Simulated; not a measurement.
**Ni chain started as a zigzag under tension and compression**

Aim: how do moment and conductance of the Ni chain started as a zigzag follow its length?

Main program and level: unnamed code; DFT PBE, plane waves, PAW; relaxation of a chain's period, in the first sound run; inputs show where later runs differ.

This is a report of a sequence of runs, with most program output left out.

## (1) The structure

The cell holds 2 atoms: 2 Ni. Its edges and angles: a = 9.000 Å, b = 7.500 Å, c = 4.160 Å, α = 90.0°, β = 90.0°, γ = 90.0°. Vacuum lies along a and b. The structure's axis is c.

## (2) Relaxing the period

Band widths follow the bond lengths, so the chain is relaxed first. The atoms and the third cell vector are free; the box across stays fixed as vacuum. Moments are seeded so that a magnetic state can form if it lies lower. A Fermi-Dirac smearing is set since the result may be a metal. The pressure printed is a third of the stress's trace over the whole box, vacuum included; only the stress along the axis is relaxed.

input.yaml

```yaml
crystal:
  lattice:
    - [9.0, 0.0, 0.0]
    - [0.0, 7.5, 0.0]
    - [0.0, 0.0, 4.1604490576]
  atoms:
    - { symbol: Ni, position: [0.438551389, 0.5, 0.0], spin: 1.0 }
    - { symbol: Ni, position: [0.561448611, 0.5, 0.5], spin: 1.0 }
magnetization:
  spin_polarized: true
kpoints:
  mp_grid: { grid: [1, 1, 20] }
scf:
  occupations: { method: fermi_dirac, width: 0.05 }
hamiltonian:
  xc: pbe
relax:
  cell: { fix: [a, b, alpha, beta, gamma] }
  max_steps: 60
```

On the command line:

```
$ dft run input.yaml --threads 4 --pin off --max-ram 8192MiB --backend cpu --events-out ev --progress --plain --runs-dir out
```

It took 42 s on 4 threads of Arm Neoverse V1, shared host; peak memory 0.6 GiB.

Relaxation path:

```csv
step,energy less that of the first step (eV),largest force component (eV/Å),pressure (GPa),volume (Å³)
1,0.0000,0.7395,-1.17,280.83
2,-0.1969,0.4959,-0.91,268.87
3,-0.3241,0.5705,-0.08,255.32
4,-0.4043,0.0197,-0.15,241.28
5,-0.4098,0.1234,-0.01,236.25
6,-0.4160,0.0944,-0.02,230.98
7,-0.4217,0.0065,-0.12,217.12
8,-0.5059,0.2841,-0.40,203.44
9,-0.7374,0.2114,-0.88,189.40
10,-1.0205,0.1322,-1.17,175.36
11,-1.2263,0.2522,-0.23,161.49
12,-1.1747,0.3772,0.56,147.98
13,-1.2568,0.0052,-0.04,156.08
14,-1.2569,0.0048,0.00,155.76
15*,-1.2530,0.0059,-0.01,155.76
```

Relaxation steps marked * repeat the geometry before them on a plane-wave basis chosen anew for their cell, so energy and pressure can jump there. Relaxation step 12 was tried and not accepted.

Forces are held to the 8 operations that the run works with; a distortion that breaks them can't arise in this run.

```csv
cell as run,before,after,change
c (Å),4.160,2.308,-44.5 %
```

The atoms that moved most (Å, along periodic axes as changes of fractional coordinates times the final cell, across vacuum about the mean position):

```csv
atom,dx,dy,dz,length
Ni1,-0.445,0.000,0.000,0.445
Ni2,0.445,0.000,0.000,0.445
```

Final coordinates:

```xyz
2
Lattice="9.0000 0.0000 0.0000 0.0000 7.5000 0.0000 0.0000 0.0000 2.3075" Properties=species:S:1:pos:R:3
Ni    3.5020    3.7500    0.0000
Ni    5.4980    3.7500    1.1538
```

Numbers from this step:

```yaml
energy_at_zero_smearing: -11675.3773 eV
total_moment: 1.966 μB
absolute_moment: 2.091 μB
cell_length_along_the_wire: 2.308 Å
```

Site moment by atom:

```csv
atom,site moment (μB)
Ni1,0.948
Ni2,0.948
```

The cell's length comes to 2.308 Å with an absolute moment of 2.09 μB a cell. That is -45 % against the start, more than a small adjustment.

## (3) At a strained period, period over the relaxed period 0.88, k-mesh 1×1×40

This step: DFT PBE, plane waves, PAW; relaxation at a fixed period.

The period is set to 0.88 times the relaxed one and the atoms relax within it: the two rows can move towards or away from each other, so bond angles take up part of the strain.

The cell differs from the one that the last finished run ended in (c 2.308 → 2.031 Å).

input.yaml, the sections that differ from step 2:

```yaml
crystal:
  lattice:
    - [9.0, 0.0, 0.0]
    - [0.0, 7.5, 0.0]
    - [0.0, 0.0, 2.0306209538]
  atoms:
    - { symbol: Ni, position: [0.389108032, 0.5, 0.0], spin: 0.95 }
    - { symbol: Ni, position: [0.610891968, 0.5, 0.5], spin: 0.95 }
kpoints:
  mp_grid: { grid: [1, 1, 40] }
relax:
  max_steps: 40
# magnetization, scf, hamiltonian: as in step 2
```

Elapsed: 9.5 s, on 4 threads; peak memory 0.47 GiB; 34 s of CPU time.

Relaxation path:

```csv
step,energy less that of the first step (eV),largest force component (eV/Å)
1,0.0000,1.3066
2,-0.0539,0.8553
3,-0.0993,0.0657
4,-0.0996,0.0017
5,-0.0996,0.0018
```

The run keeps the 8 symmetry operations that it works with, so distortions that break them were not tested.

The atoms that moved most (Å):

```csv
atom,dx,dy,dz,length
Ni1,-0.081,0.000,0.000,0.081
Ni2,0.081,0.000,0.000,0.081
```

Final coordinates:

```xyz
2
Lattice="9.0000 0.0000 0.0000 0.0000 7.5000 0.0000 0.0000 0.0000 2.0306" Properties=species:S:1:pos:R:3
Ni    3.4209    3.7500    0.0000
Ni    5.5791    3.7500    1.0153
```

Numbers from this step:

```yaml
energy_at_zero_smearing: -11674.8591 eV
total_moment: 1.748 μB
absolute_moment: 1.867 μB
```

The relaxation ends 50 meV an atom lower, with a largest force component of 0.0018 eV/Å.

## (4) The chain at a fixed length, period over the relaxed period 0.88, k-mesh 1×1×40

This step: DFT PBE, plane waves, PAW; channels and complex bands of a perfect chain.

The period is set to 0.88 times the relaxed one: the two rows can move towards or away from each other, so bond angles take up part of the strain.

input.yaml, the sections that differ from step 3:

```yaml
crystal:
  lattice:
    - [9.0, 0.0, 0.0]
    - [0.0, 7.5, 0.0]
    - [0.0, 0.0, 2.0306209538]
  atoms:
    - { symbol: Ni, position: [0.3800965087, 0.5, 0.0], spin: 0.87 }
    - { symbol: Ni, position: [0.6199034913, 0.5, 0.5], spin: 0.87 }
output:
  transmission:
    e_range: [-2, 2]
    de: 0.035
    kmesh: [1, 1]
    reduced_basis: true
    leads: [[0, 0]]
  stress: true
# magnetization, kpoints, scf, hamiltonian: as in step 3
# relax: removed
```

Elapsed: 75 s, on 4 threads; peak memory 0.72 GiB; 4.4 min of CPU time.

This step gave:

| Quantity | Value |
| --- | --- |
| channels at the energy nearest the Fermi level, spin up | 2 |
| channels at the energy nearest the Fermi level, spin down | 8 |
| conductance of the lead as this run defines it | 4.586 G₀ |
| band gap | 0 eV |

Open channels of the lead against energy, zero at the Fermi level:

```csv
energy (eV),spin up,spin down
-2.000,5,3
-1.895,5,3
-1.790,5,4
-1.685,7,4
-1.615,7,6
-1.510,7,4
-1.405,10,5
-1.300,9,5
-1.195,9,5
-1.090,9,5
-0.985,11,5
-0.915,11,5
-0.810,8,8
-0.705,6,10
-0.600,6,10
-0.495,5,10
-0.390,3,9
-0.285,3,8
-0.215,2,8
-0.110,2,6
-0.005,2,8
0.100,2,6
0.205,2,6
0.310,2,7
0.415,2,7
0.485,2,5
0.590,2,5
0.695,2,5
0.800,2,3
0.905,2,2
1.010,2,2
1.115,2,2
1.185,2,2
1.290,2,2
1.395,2,2
1.500,3,2
1.605,3,3
1.710,3,3
1.815,4,4
1.885,4,4
```

At the computed energy nearest the Fermi level there are 2 spin-up and 8 spin-down channels, and the thermal average gives 4.59 G₀.

## (5) Strain along the wire, period over the relaxed period 0.92, k-mesh 1×1×38

This step: DFT PBE, plane waves, PAW; relaxation at a fixed period.

The period is set to 0.92 times the relaxed one and the atoms relax within it: the two rows can move towards or away from each other, so bond angles take up part of the strain.

The cell differs from the one that the last finished run ended in (c 2.031 → 2.123 Å).

input.yaml, the sections that differ from step 4:

```yaml
crystal:
  lattice:
    - [9.0, 0.0, 0.0]
    - [0.0, 7.5, 0.0]
    - [0.0, 0.0, 2.1229219062]
  atoms:
    - { symbol: Ni, position: [0.389108032, 0.5, 0.0], spin: 0.95 }
    - { symbol: Ni, position: [0.610891968, 0.5, 0.5], spin: 0.95 }
kpoints:
  mp_grid: { grid: [1, 1, 38] }
relax:
  max_steps: 40
# magnetization, scf, hamiltonian: as in step 4
# output: removed
```

Wall time 10 s (4 threads); peak memory 0.47 GiB.

The steps of the relaxation:

```csv
step,energy less that of the first step (eV),largest force component (eV/Å)
1,0.0000,0.7941
2,-0.0210,0.4874
3,-0.0360,0.0770
4,-0.0365,0.0059
5,-0.0365,0.0060
```

The run keeps the 8 symmetry operations that it works with, so distortions that break them were not tested.

The atoms that moved most (Å):

```csv
atom,dx,dy,dz,length
Ni1,-0.051,0.000,0.000,0.051
Ni2,0.051,0.000,0.000,0.051
```

Final coordinates:

```xyz
2
Lattice="9.0000 0.0000 0.0000 0.0000 7.5000 0.0000 0.0000 0.0000 2.1229" Properties=species:S:1:pos:R:3
Ni    3.4512    3.7500    0.0000
Ni    5.5488    3.7500    1.0615
```

The relaxation ends 18 meV an atom lower, with a largest force component of 0.0060 eV/Å.

## (6) At a set period, period over the relaxed period 0.92, k-mesh 1×1×38

This step: DFT PBE, plane waves, PAW; channels and complex bands of a perfect chain.

The period is set to 0.92 times the relaxed one: the two rows can move towards or away from each other, so bond angles take up part of the strain.

input.yaml, the sections that differ from step 5:

```yaml
crystal:
  lattice:
    - [9.0, 0.0, 0.0]
    - [0.0, 7.5, 0.0]
    - [0.0, 0.0, 2.1229219062]
  atoms:
    - { symbol: Ni, position: [0.3834642703, 0.5, 0.0], spin: 0.89 }
    - { symbol: Ni, position: [0.6165357297, 0.5, 0.5], spin: 0.89 }
output:
  transmission:
    e_range: [-2, 2]
    de: 0.035
    kmesh: [1, 1]
    reduced_basis: true
    leads: [[0, 0]]
  stress: true
# magnetization, kpoints, scf, hamiltonian: as in step 5
# relax: removed
```

Wall time 74 s (4 threads); peak memory 0.7 GiB; 4.3 min of CPU time.

At the computed energy nearest the Fermi level there are 2 spin-up and 7 spin-down channels, and the thermal average gives 4.51 G₀.

## (7) Strain along the wire, period over the relaxed period 0.96, k-mesh 1×1×37

This step: DFT PBE, plane waves, PAW; relaxation at a fixed period.

The period is set to 0.96 times the relaxed one and the atoms relax within it: the two rows can move towards or away from each other, so bond angles take up part of the strain.

The cell differs from the one that the last finished run ended in (c 2.123 → 2.215 Å).

input.yaml, the sections that differ from step 6:

```yaml
crystal:
  lattice:
    - [9.0, 0.0, 0.0]
    - [0.0, 7.5, 0.0]
    - [0.0, 0.0, 2.2152228587]
  atoms:
    - { symbol: Ni, position: [0.389108032, 0.5, 0.0], spin: 0.95 }
    - { symbol: Ni, position: [0.610891968, 0.5, 0.5], spin: 0.95 }
kpoints:
  mp_grid: { grid: [1, 1, 37] }
relax:
  max_steps: 40
# magnetization, scf, hamiltonian: as in step 6
# output: removed
```

Wall time 8.4 s (4 threads); peak memory 0.48 GiB; 31 s of CPU time.

Step by step:

```csv
step,energy less that of the first step (eV),largest force component (eV/Å)
1,0.0000,0.3763
2,-0.0052,0.2323
3,-0.0086,0.0153
4,-0.0086,0.0002
```

Forces are held to the 8 operations that the run works with; a distortion that breaks them can't arise in this run.

The atoms that moved most (Å):

```csv
atom,dx,dy,dz,length
Ni1,-0.024,0.000,0.000,0.024
Ni2,0.024,0.000,0.000,0.024
```

Final coordinates:

```cif
data_structure
_symmetry_space_group_name_H-M 'P 1'
_symmetry_Int_Tables_number 1
_cell_length_a 9.0000
_cell_length_b 7.5000
_cell_length_c 2.2152
_cell_angle_alpha 90.000
_cell_angle_beta 90.000
_cell_angle_gamma 90.000
_cell_volume 149.53
loop_
_atom_site_label
_atom_site_type_symbol
_atom_site_fract_x
_atom_site_fract_y
_atom_site_fract_z
_atom_site_occupancy
Ni1 Ni 0.38648 0.50000 0.00000 1
Ni2 Ni 0.61352 0.50000 0.50000 1
```

The relaxation ends 4.3 meV an atom lower, with a largest force component of 1.6e-4 eV/Å.

## (8) At a set period, period over the relaxed period 0.96, k-mesh 1×1×37

This step: DFT PBE, plane waves, PAW; channels and complex bands of a perfect chain.

The period is set to 0.96 times the relaxed one: the two rows can move towards or away from each other, so bond angles take up part of the strain.

input.yaml, the sections that differ from step 7:

```yaml
crystal:
  lattice:
    - [9.0, 0.0, 0.0]
    - [0.0, 7.5, 0.0]
    - [0.0, 0.0, 2.2152228587]
  atoms:
    - { symbol: Ni, position: [0.3864795422, 0.5, 0.0], spin: 0.91 }
    - { symbol: Ni, position: [0.6135204578, 0.5, 0.5], spin: 0.91 }
output:
  transmission:
    e_range: [-2, 2]
    de: 0.035
    kmesh: [1, 1]
    reduced_basis: true
    leads: [[0, 0]]
  stress: true
# magnetization, kpoints, scf, hamiltonian: as in step 7
# relax: removed
```

Elapsed: 74 s, on 4 threads; peak memory 0.69 GiB.

At the computed energy nearest the Fermi level there are 2 spin-up and 7 spin-down channels, and the thermal average gives 4.48 G₀.

## (9) Strain along the wire, period over the relaxed period 1, k-mesh 1×1×35

This step: DFT PBE, plane waves, PAW; relaxation at a fixed period.

The period is set to 1.0 times the relaxed one and the atoms relax within it, as the point of reference.

input.yaml, the sections that differ from step 8:

```yaml
crystal:
  lattice:
    - [9.0, 0.0, 0.0]
    - [0.0, 7.5, 0.0]
    - [0.0, 0.0, 2.3075238111]
  atoms:
    - { symbol: Ni, position: [0.389108032, 0.5, 0.0], spin: 0.95 }
    - { symbol: Ni, position: [0.610891968, 0.5, 0.5], spin: 0.95 }
kpoints:
  mp_grid: { grid: [1, 1, 35] }
relax:
  max_steps: 40
# magnetization, scf, hamiltonian: as in step 8
# output: removed
```

Wall time 5 s (4 threads); peak memory 0.48 GiB.

No atom moved by 0.005 Å in the relaxation.

## (10) At a set period, period over the relaxed period 1, k-mesh 1×1×35

This step: DFT PBE, plane waves, PAW; channels and complex bands of a perfect chain.

The period is set to 1.0 times the relaxed one, as the point of reference.

input.yaml, the sections that differ from step 9:

```yaml
crystal:
  lattice:
    - [9.0, 0.0, 0.0]
    - [0.0, 7.5, 0.0]
    - [0.0, 0.0, 2.3075238111]
  atoms:
    - { symbol: Ni, position: [0.3890726202, 0.5, 0.0], spin: 0.92 }
    - { symbol: Ni, position: [0.6109273798, 0.5, 0.5], spin: 0.92 }
output:
  transmission:
    e_range: [-2, 2]
    de: 0.035
    kmesh: [1, 1]
    reduced_basis: true
    leads: [[0, 0]]
  stress: true
# magnetization, kpoints, scf, hamiltonian: as in step 9
# relax: removed
```

Wall time 73 s (4 threads); peak memory 0.69 GiB; 4.2 min of CPU time.

The open channels of the lead by energy, zero at the Fermi level:

```csv
energy (eV),spin up,spin down
-2.000,4,0
-1.895,4,0
-1.790,4,0
-1.685,5,2
-1.615,7,2
-1.510,6,6
-1.405,6,4
-1.300,6,4
-1.195,5,5
-1.090,7,5
-0.985,8,5
-0.915,5,5
-0.810,5,5
-0.705,4,5
-0.600,2,5
-0.495,2,5
-0.390,2,7
-0.285,2,7
-0.215,2,7
-0.110,2,6
-0.005,2,7
0.100,2,5
0.205,2,5
0.310,2,4
0.415,2,4
0.485,2,4
0.590,2,3
0.695,2,2
0.800,2,2
0.905,2,2
1.010,2,2
1.115,2,2
1.185,2,2
1.290,2,2
1.395,2,2
1.500,2,2
1.605,2,2
1.710,3,3
1.815,3,3
1.885,3,3
```

At the computed energy nearest the Fermi level there are 2 spin-up and 7 spin-down channels, and the thermal average gives 4.19 G₀.

## (11) At a strained period, period over the relaxed period 1.04, k-mesh 1×1×34

This step: DFT PBE, plane waves, PAW; relaxation at a fixed period.

The period is set to 1.04 times the relaxed one and the atoms relax within it: the two rows can move towards or away from each other, so bond angles take up part of the strain.

The cell differs from the one that the last finished run ended in (c 2.308 → 2.400 Å).

input.yaml, the sections that differ from step 10:

```yaml
crystal:
  lattice:
    - [9.0, 0.0, 0.0]
    - [0.0, 7.5, 0.0]
    - [0.0, 0.0, 2.3998247636]
  atoms:
    - { symbol: Ni, position: [0.389108032, 0.5, 0.0], spin: 0.95 }
    - { symbol: Ni, position: [0.610891968, 0.5, 0.5], spin: 0.95 }
kpoints:
  mp_grid: { grid: [1, 1, 34] }
relax:
  max_steps: 40
# magnetization, scf, hamiltonian: as in step 10
# output: removed
```

It took 9.4 s on 4 threads; peak memory 0.5 GiB.

The relaxation ends 3.8 meV an atom lower, with a largest force component of 0.0083 eV/Å.

## (12) The chain at a fixed length, period over the relaxed period 1.04, k-mesh 1×1×34

This step: DFT PBE, plane waves, PAW; channels and complex bands of a perfect chain.

The period is set to 1.04 times the relaxed one: the two rows can move towards or away from each other, so bond angles take up part of the strain.

input.yaml, the sections that differ from step 11:

```yaml
crystal:
  lattice:
    - [9.0, 0.0, 0.0]
    - [0.0, 7.5, 0.0]
    - [0.0, 0.0, 2.3998247636]
  atoms:
    - { symbol: Ni, position: [0.3915955706, 0.5, 0.0], spin: 0.93 }
    - { symbol: Ni, position: [0.6084044294, 0.5, 0.5], spin: 0.93 }
output:
  transmission:
    e_range: [-2, 2]
    de: 0.035
    kmesh: [1, 1]
    reduced_basis: true
    leads: [[0, 0]]
  stress: true
# magnetization, kpoints, scf, hamiltonian: as in step 11
# relax: removed
```

Elapsed: 71 s, on 4 threads; peak memory 0.67 GiB; 4.1 min of CPU time.

At the computed energy nearest the Fermi level there are 2 spin-up and 4 spin-down channels, and the thermal average gives 3.40 G₀. The change of length costs 0.035 eV a cell and leaves an absolute moment of 2.08 μB a cell.

## (13) Strain along the wire, period over the relaxed period 1.08, k-mesh 1×1×33

This step: DFT PBE, plane waves, PAW; relaxation at a fixed period.

The period is set to 1.08 times the relaxed one and the atoms relax within it: the two rows can move towards or away from each other, so bond angles take up part of the strain.

The cell differs from the one that the last finished run ended in (c 2.400 → 2.492 Å).

input.yaml, the sections that differ from step 12:

```yaml
crystal:
  lattice:
    - [9.0, 0.0, 0.0]
    - [0.0, 7.5, 0.0]
    - [0.0, 0.0, 2.492125716]
  atoms:
    - { symbol: Ni, position: [0.389108032, 0.5, 0.0], spin: 0.95 }
    - { symbol: Ni, position: [0.610891968, 0.5, 0.5], spin: 0.95 }
kpoints:
  mp_grid: { grid: [1, 1, 33] }
relax:
  max_steps: 40
# magnetization, scf, hamiltonian: as in step 12
# output: removed
```

It took 11 s on 4 threads; peak memory 0.49 GiB; 41 s of CPU time.

The relaxation ends 15 meV an atom lower, with a largest force component of 0.0021 eV/Å.

## (14) At a set period, period over the relaxed period 1.08, k-mesh 1×1×33

This step: DFT PBE, plane waves, PAW; channels and complex bands of a perfect chain.

The period is set to 1.08 times the relaxed one: the two rows can move towards or away from each other, so bond angles take up part of the strain.

input.yaml, the sections that differ from step 13:

```yaml
crystal:
  lattice:
    - [9.0, 0.0, 0.0]
    - [0.0, 7.5, 0.0]
    - [0.0, 0.0, 2.492125716]
  atoms:
    - { symbol: Ni, position: [0.3944205755, 0.5, 0.0], spin: 0.94 }
    - { symbol: Ni, position: [0.6055794245, 0.5, 0.5], spin: 0.94 }
output:
  transmission:
    e_range: [-2, 2]
    de: 0.035
    kmesh: [1, 1]
    reduced_basis: true
    leads: [[0, 0]]
  stress: true
# magnetization, kpoints, scf, hamiltonian: as in step 13
# relax: removed
```

Elapsed: 91 s, on 4 threads; peak memory 0.79 GiB; 5.4 min of CPU time.

At the computed energy nearest the Fermi level there are 2 spin-up and 4 spin-down channels, and the thermal average gives 2.97 G₀. The change of length costs 0.115 eV a cell and leaves an absolute moment of 2.14 μB a cell.

(Part 1 of 2 ends here.)

[Logs are printed without paths, hosts, clocks, repeated set-up lines and the standing remarks that a program may print on its own settings, such as how far it seeks lower states.]

[Hosts, paths, dates, database ids (printed as entryN), source tags and the programs' standing remarks are cut or masked in the printed files.]
